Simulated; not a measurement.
# Simulated STM of CH3 on Al(111), hcp site, part 3 of 3

Wanted: filled- and empty-state images of CH3 on Al(111), hcp site.

Plane-wave DFT, PBE-D3(BJ), built-in PAW (the session's first sound run).

So far, work function, upper face (eV): step 2 (relaxing the slab) 3.64.

### Step 3. Images and spectra (continued)

Level of this step: plane-wave DFT, PBE-D3(BJ), built-in PAW; Tersoff-Hamann images.

Band density in the ca plane at fractional y = 0.085, with atoms of Al and H within 0.2 Å of it.

Ten steps, logarithmic in the rise over the least value, from '0' (0.000 Å⁻³) to '9' (0.081 Å⁻³), each cell a mean:
```
24578899888888999988899764310000000000000000
24578999888888999988998764310000000000000000
24678998899888888899998754210000000000000000
34689987899988888889998754210000000000000000
34689976799988877889988654210000000000000000
34689987899988888889998754210000000000000000
24678998899888888889998754210000000000000000
24578999888888999988998764310000000000000000
24578899888888999988899764310000000000000000
24578999888888999989999764311000000000000000
24678988898888888899998764211000000000000000
24679977899988887889998753211100000000000000
34689876799988877889998643222110000000000000
24679987899988878899987642333210000000000000
24578999888888888999987644554321000000000000
24578999888888889998777657875321000000000000
23578999888888889998777667875321000000000000
24578999888888888999887645664321000000000000
24679988899988888899987643343210000000000000
24689876799988877889997643222110000000000000
34679876899988877889998753221100000000000000
24678988899888888899998764211000000000000000
24578999888888999989999764311000000000000000
```
Columns run along c (16.0 Å, from fractional 0.26 to 0.95 of the cell), rows up along a (8.6 Å). Atoms in or near the plane, at fractional coordinates: Al at (0.37, 0.11), Al at (0.37, 0.44), Al at (0.37, 0.78), H at (0.67, 0.29).

By hand: a state at energy E under a flat barrier decays with κ = 0.512 √(barrier in eV) Å⁻¹. For the window at +0.3 V the mean barrier is 3.66 − (+0.15) = 3.51 eV, so κ = 0.96 Å⁻¹ for states at the zone centre; the fit gives 1.08 Å⁻¹. It is larger, as for states with momentum along the surface, which decay faster.

Over the biases and setpoints the corrugation runs from 0.24 to 2.0 Å.

### Step 4. Varying the input

A run with a changed input: it repeats the earlier run that gave the images with kpoints.mp_grid.grid from [12, 12, 1] to [2, 2, 1]; its output block differs too.

Contents of input.yaml:

```yaml
crystal:
  lattice:
    - [8.5913473914, 0.0, 0.0]
    - [4.2956736957, 7.4403250937, 0.0]
    - [0.0, 0.0, 23.1265371804]
  atoms:
    - { symbol: Al, position: [0.1111111122, 0.1111111122, 0.367543136] }
    - { symbol: Al, position: [0.1111111122, 0.4444444422, 0.367543136] }
    - { symbol: Al, position: [0.1111111089, 0.7777777789, 0.367543136] }
    - { symbol: Al, position: [0.4444444422, 0.1111111122, 0.367543136] }
    - { symbol: Al, position: [0.4444444422, 0.4444444422, 0.367543136] }
    - { symbol: Al, position: [0.4444444422, 0.7777777822, 0.367543136] }
    - { symbol: Al, position: [0.7777777789, 0.1111111089, 0.367543136] }
    - { symbol: Al, position: [0.7777777822, 0.4444444422, 0.367543136] }
    - { symbol: Al, position: [0.7777777789, 0.7777777789, 0.367543136] }
    - { symbol: Al, position: [0.2222222222, 0.2222222222, 0.4688282558] }
    - { symbol: Al, position: [0.2231527943, 0.5554961245, 0.4657858597] }
    - { symbol: Al, position: [0.2231419845, 0.8880303442, 0.4657864474] }
    - { symbol: Al, position: [0.555494338, 0.2231419845, 0.4657864474] }
    - { symbol: Al, position: [0.5555555556, 0.5555555556, 0.4662955715] }
    - { symbol: Al, position: [0.5554961245, 0.8880177479, 0.4657858597] }
    - { symbol: Al, position: [0.8880177479, 0.2231527943, 0.4657858597] }
    - { symbol: Al, position: [0.8880303442, 0.555494338, 0.4657864474] }
    - { symbol: Al, position: [0.8888888889, 0.8888888889, 0.4664198628] }
    - { symbol: Al, position: [0.0009679219, 0.0010010559, 0.5635484675] }
    - { symbol: Al, position: [0.0026131814, 0.3320452959, 0.5663798804] }
    - { symbol: Al, position: [0.0010010559, 0.6646976888, 0.5635484675] }
    - { symbol: Al, position: [0.3320081894, 0.0026131814, 0.5663798804] }
    - { symbol: Al, position: [0.3320452959, 0.3320081894, 0.5663798804] }
    - { symbol: Al, position: [0.3332725644, 0.6666981834, 0.5649585357] }
    - { symbol: Al, position: [0.6646976888, 0.0009679219, 0.5635484675] }
    - { symbol: Al, position: [0.6666959188, 0.3332725644, 0.5649585357] }
    - { symbol: Al, position: [0.6666981834, 0.6666959188, 0.5649585357] }
    - { symbol: C, position: [0.2222222222, 0.2222222222, 0.6480961229] }
    - { symbol: H, position: [0.2910956748, 0.290249858, 0.6667097937] }
    - { symbol: H, position: [0.290249858, 0.0853211338, 0.6667097937] }
    - { symbol: H, position: [0.0853211338, 0.2910956748, 0.6667097937] }
kpoints:
  mp_grid: { grid: [2, 2, 1] }
hamiltonian:
  xc: pbe
  dispersion: d3bj
scf:
  occupations: { method: fermi_dirac, width: 0.05 }
  convergence: { dr2_threshold: 1.0e-09 }
  n_extra_bands: 55
efield:
  axis: 3
  dipole_correction: true
  ramp_position: 0.97
  ramp_width: 0.06
output:
  band_densities: [{ e_range: [-1.0, 0] }, { e_range: [0, 1.0] }]
  write_potential: true
  write_density: true
  volumetric_format: npy
basis:
  ecutwfc: "600 eV"
```

Command:

```bash
$ dft run input.yaml --threads 4 --pin off --max-ram 6144MiB --backend cpu --events-out ev --progress --plain --runs-dir out
```

Numbers of over 12 decimals in the logs are rounded to 6 here.

The log of the run:

```text
[...]
Crystal: 31 atoms, lattice volume = 1478.304 Å³
Basis set: ecut = 600 eV, 49377 PW (Γ)
Bands: 99, of which v1, the nominal top of the filled ones, is band 44 counted from 1 (43 counted from 0)
Symmetry: 3 space group operations
[...]
k-points: 2 of 4
[...]
SCF iter   1: F=—  HF=-14811.184098 eV  |F-HF|=—  |Δ(HF+E_count)|=         —  Δρ=2.11e-3  dr2=2.33e-1  ethr=1.77e-3  p=0.052 e·Å  D=6.30e-3 V/Å  ΔV_dip=-0.15 eV  dr2_dipole=1.60e-3  V_vac-E_F(+/−)=4.18/4.33 eV  ⟨swp⟩=7.0  Hψ=1064  notcnv=0  defer=61
[...]
SCF iter  12: F=-14811.136921 eV  HF=-14811.136921 eV  |F-HF|=1.64e-11  |Δ(HF+E_count)|=  1.53e-10  Δρ=5.46e-8  dr2=1.66e-10  ethr=1.14e-12  p=0.121 e·Å  D=1.48e-2 V/Å  ΔV_dip=-0.34 eV  dr2_dipole=1.02e-11  V_vac-E_F(+/−)=3.86/4.21 eV  ⟨swp⟩=30.5  Hψ=1666  notcnv=0
SCF 1 converged in 12 iterations: F = -14811.136921 eV  dr2 = 1.66e-10
[...]
SCF converged after 12 iterations
Free energy (F): -14811.136921 eV
[...]
Internal energy: -14810.913282 eV  (E = F + TS)
E sigma→0 (E₀):  -14811.025102 eV
Entropy (-TS):   -0.223639 eV (-7.214 meV/atom)
Fermi energy:    -0.361979 eV
Dipole field:    D = 0.014828 V/Å  (p = 0.121143 e·Å, saw-weighted, corrected)
Work function:   Φ+ = 3.8638 eV   Φ− = 4.2068 eV
[...]
--- Band table (eV) ---
  k-point 0: bands = [... 40 lower, -0.7402, -0.6770, -0.6770, -0.4237, -0.2799, -0.2799, -0.2639, -0.1653, ... 51 higher]
  k-point 1: bands = [... 40 lower, -0.4912, -0.4731, -0.4478, -0.4054, -0.3683, 0.1335, 1.0277, 1.0691, ... 51 higher]
--- Band densities, each state counted as filled ---
  window                                       electrons  max residual (eV)  cut levels
  e_range: [-1, 0]                             15.500000             6.7e-6           0
  e_range: [0, 1]                               4.500000             3.9e-5           0
```

It took 13 s on 4 threads of Arm Neoverse V2, shared host; peak memory 3 GiB; 48 s of CPU time.

```
                                  quantity  this run  earlier run  difference
            work function, upper face (eV)     3.864        3.658        0.21
            work function, lower face (eV)     4.207        3.959        0.25
             dipole along the normal (e·Å)    0.1211       0.1065       0.015
              decay constant at -1 V (Å⁻¹)     1.157        1.128       0.029
corrugation at -1 V, setpoint from 3 Å (Å)     1.684        1.800       -0.12
              decay constant at +1 V (Å⁻¹)     1.062       0.9130        0.15
corrugation at +1 V, setpoint from 3 Å (Å)     1.473       0.4949        0.98
```

What moves beyond 0.01 in its unit (for the dipole 0.5 % and 5e-5 e·Å, for corrugations under 0.1 Å a tenth of their size): corrugation at +1 V, setpoint from 3 Å (+0.978 Å), dipole along the normal (+0.0147 e·Å), work function, lower face (+0.247 eV), work function, upper face (+0.206 eV) and decay constant at +1 V (+0.149 Å⁻¹), among others.

The change shows in the results, which are not taken further.

### Step 5. Varying the input: basis.xc_grid = 2

Another changed input: it repeats the earlier run that gave the images with basis.xc_grid to 2; its output block differs too.

Changes to input.yaml since step 4:

```diff
@@ -38,3 +38,3 @@
 kpoints:
-  mp_grid: { grid: [2, 2, 1] }
+  mp_grid: { grid: [12, 12, 1] }
 hamiltonian:
@@ -58 +58,2 @@
   ecutwfc: "600 eV"
+  xc_grid: 2
```

The log of the run:

```text
[...]
Crystal: 31 atoms, lattice volume = 1478.304 Å³
Basis set: ecut = 600 eV, 49377 PW (Γ), exchange–correlation on 144×144×384 points (8 copies of the dense FFT grid, shifted against one another)
Bands: 99, of which v1, the nominal top of the filled ones, is band 44 counted from 1 (43 counted from 0)
Symmetry: 3 space group operations
[...]
k-points: 26 of 144 (time reversal used)
[...]
SCF iter   1: F=—  HF=-14810.871942 eV  |F-HF|=—  |Δ(HF+E_count)|=         —  Δρ=1.71e-3  dr2=2.57e-1  ethr=1.77e-3  p=0.052 e·Å  D=6.30e-3 V/Å  ΔV_dip=-0.15 eV  dr2_dipole=2.80e-3  V_vac-E_F(+/−)=3.88/4.02 eV  ⟨swp⟩=7.1  Hψ=13602  notcnv=0  defer=790
[...]
SCF iter   8: F=-14810.843845 eV  HF=-14810.843845 eV  |F-HF|=4.68e-9  |Δ(HF+E_count)|=   2.52e-8  Δρ=1.50e-7  dr2=7.09e-10  ethr=1.14e-12  p=0.107 e·Å  D=1.30e-2 V/Å  ΔV_dip=-0.30 eV  dr2_dipole=4.12e-11  V_vac-E_F(+/−)=3.66/3.96 eV  ⟨swp⟩=28.4  Hψ=22029  notcnv=0
SCF 1 converged in 8 iterations: F = -14810.843845 eV  dr2 = 7.09e-10
[...]
SCF converged after 8 iterations
[...]
Free energy (F): -14810.843845 eV
[...]
Internal energy: -14810.742710 eV  (E = F + TS)
E sigma→0 (E₀):  -14810.793278 eV
Entropy (-TS):   -0.101135 eV (-3.262 meV/atom)
Fermi energy:    -0.109083 eV
Dipole field:    D = 0.013034 V/Å  (p = 0.106484 e·Å, saw-weighted, corrected)
Work function:   Φ+ = 3.6580 eV   Φ− = 3.9594 eV
[...]
--- Band table (eV; the first three rows and the last of 26) ---
  k-point 0: bands = [... 40 lower, -0.7886, -0.7089, -0.7089, -0.4422, -0.3071, -0.3071, -0.2915, -0.1904, ... 51 higher]
  k-point 1: bands = [... 40 lower, -0.8349, -0.6100, -0.6020, -0.5071, -0.2594, -0.2090, 0.0359, 0.0685, ... 51 higher]
  k-point 2: bands = [... 40 lower, -0.9542, -0.5666, -0.2867, -0.1813, -0.1565, -0.0521, 0.1042, 0.4191, ... 51 higher]
  k-point 25: bands = [... 40 lower, -0.1435, -0.0881, -0.0836, -0.0269, -0.0140, 0.3696, 0.4434, 0.4454, ... 51 higher]
--- Band densities, each state counted as filled ---
  window                                       electrons  max residual (eV)  cut levels
  e_range: [-1, 0]                             11.402778             6.2e-6           0
  e_range: [0, 1]                              12.791667             2.4e-4           0
```

Elapsed: 3.7 min, on 4 threads; peak memory 5.4 GiB; 14 min of CPU time.

Numbers from this step:

- decay constant at -1 V: 1.127 Å⁻¹
- decay constant at +1 V: 0.9121 Å⁻¹

Tip height over the top atom over a1 and a2. Constant current at the density 6.282e-06 e/Å^3, sample bias -1 V.

Values in Å, 12 rows by 16 columns, each cell a mean:
```
2.19 2.37 2.66 2.88 3.08 3.17 3.18 3.12 2.95 2.74 2.45 2.24 2.06 1.98 1.96 2.03
2.01 2.09 2.24 2.40 2.61 2.74 2.81 2.80 2.69 2.55 2.33 2.18 2.05 1.99 1.95 1.96
2.05 2.05 2.08 2.14 2.25 2.34 2.42 2.44 2.41 2.34 2.23 2.15 2.07 2.04 2.04 2.05
2.28 2.25 2.19 2.17 2.17 2.19 2.21 2.22 2.22 2.21 2.19 2.17 2.16 2.17 2.23 2.27
2.66 2.65 2.57 2.47 2.34 2.26 2.20 2.16 2.13 2.14 2.17 2.21 2.28 2.37 2.51 2.60
3.05 3.08 3.05 2.96 2.77 2.59 2.37 2.25 2.15 2.12 2.15 2.23 2.38 2.56 2.79 2.94
3.32 3.39 3.40 3.35 3.21 3.04 2.75 2.50 2.27 2.18 2.17 2.23 2.41 2.65 2.96 3.15
3.44 3.55 3.61 3.60 3.51 3.38 3.13 2.86 2.51 2.30 2.19 2.21 2.36 2.60 2.97 3.22
3.41 3.57 3.68 3.71 3.68 3.58 3.39 3.16 2.79 2.48 2.23 2.17 2.24 2.44 2.83 3.13
3.25 3.46 3.63 3.70 3.71 3.66 3.52 3.33 3.01 2.69 2.32 2.15 2.12 2.24 2.56 2.89
2.93 3.20 3.45 3.57 3.63 3.62 3.53 3.38 3.11 2.82 2.43 2.20 2.06 2.08 2.28 2.55
2.53 2.81 3.12 3.30 3.43 3.46 3.42 3.31 3.09 2.84 2.49 2.25 2.06 2.00 2.07 2.23
```
Columns: a1 from 0 to 0.958; rows upwards: a2 from 0 to 0.958.

Tip height over the top atom over a1 and a2. Constant current at the density 1.990e-05 e/Å^3, sample bias +1 V.

Ten even steps from '_' (2.85 Å) to '@' (3.34 Å):
```
______..::::--========--::::..__________________
________....::----------::....__________________
________......::::::::::::......________________
__________......::::::::::......________________
__________........................______________
____________......................______________
____________........................____________
__________..............................________
________....................................____
................................................
::::::::::....................................::
----------::::::::......................::::::::
============----::::....................::::----
++++******++++==--::::..................::::--==
++**########**++==--::::................::::--==
++####%%%%%%####++==--::::..............::::--==
++##%%@@@@@@@@%%##++==--::................::--==
++**##@@@@@@@@@@##**++--::..................::--
==++##%%@@@@@@@@%%##++==::........____........::
--==**##%%@@@@@@%%##**==--::....__________....::
::--==**##%%@@@@%%##**==--::..________________..
..::--==**####%%####**==--::..__________________
__..::--==++**####**++==--::..__________________
____..::--==++++++++++==--::..__________________
```
Columns: a1 from 0 to 0.958; rows upwards: a2 from 0 to 0.958.

```
                                  quantity  this run  earlier run  difference
            work function, upper face (eV)     3.658        3.658      3.2e-5
            work function, lower face (eV)     3.959        3.959      3.5e-5
             dipole along the normal (e·Å)    0.1065       0.1065      1.3e-6
              decay constant at -1 V (Å⁻¹)     1.127        1.128     -0.0010
corrugation at -1 V, setpoint from 3 Å (Å)     1.801        1.800      2.6e-4
              decay constant at +1 V (Å⁻¹)    0.9121       0.9130     -8.9e-4
corrugation at +1 V, setpoint from 3 Å (Å)    0.4931       0.4949     -0.0018
```

Nothing in the table moves by 0.01 in its unit (for the dipole 0.5 % and 5e-5 e·Å).

### Step 6. What came out

- work function: 3.66 eV
- filled states, sample bias -0.3 V, setpoint the mean density at 3 Å: corrugation 2.0 Å, highest over C
- filled states, sample bias -0.3 V, setpoint the mean density at 5 Å: corrugation 1.9 Å, highest over C
- filled states, sample bias -1 V, setpoint the mean density at 3 Å: corrugation 1.8 Å, highest over C
- filled states, sample bias -1 V, setpoint the mean density at 5 Å: corrugation 1.7 Å, highest over C
- filled states, sample bias -2 V, setpoint the mean density at 3 Å: corrugation 1.6 Å, highest over C
- filled states, sample bias -2 V, setpoint the mean density at 5 Å: corrugation 1.5 Å, highest over C
- empty states, sample bias +0.3 V, setpoint the mean density at 3 Å: corrugation 1.7 Å, highest over C
- empty states, sample bias +0.3 V, setpoint the mean density at 5 Å: corrugation 1.7 Å, highest over C
- empty states, sample bias +1 V, setpoint the mean density at 3 Å: corrugation 0.49 Å, highest over C
- empty states, sample bias +1 V, setpoint the mean density at 5 Å: corrugation 0.24 Å, highest over C
- empty states, sample bias +2 V, setpoint the mean density at 3 Å: corrugation 0.61 Å, highest over C
- empty states, sample bias +2 V, setpoint the mean density at 5 Å: corrugation 0.48 Å, highest over C

The bright spots lie over C in the filled states and over C in the empty states, with corrugations from 0.24 to 2.0 Å. Atoms moved by up to 1.3 Å in the relaxation, so the end structure is to be read from its coordinates and not from the name. Between 3 and 5 Å the density falls as exp(−2κz) with κ from 0.84 to 1.16 Å⁻¹, so the current drops by a factor of 5.3 to 10 per ångström. The Tersoff-Hamann model takes an s-wave tip and leaves out forces between tip and sample. The in-plane cell was held at the value typed in, not relaxed.

[Logs are printed without paths, hosts, clocks, repeated set-up lines and the standing remarks that a program may print on its own settings, such as how far it seeks lower states.]

[Hosts, paths, dates, database ids (printed as entryN), source tags and the programs' standing remarks are cut or masked in the printed files.]
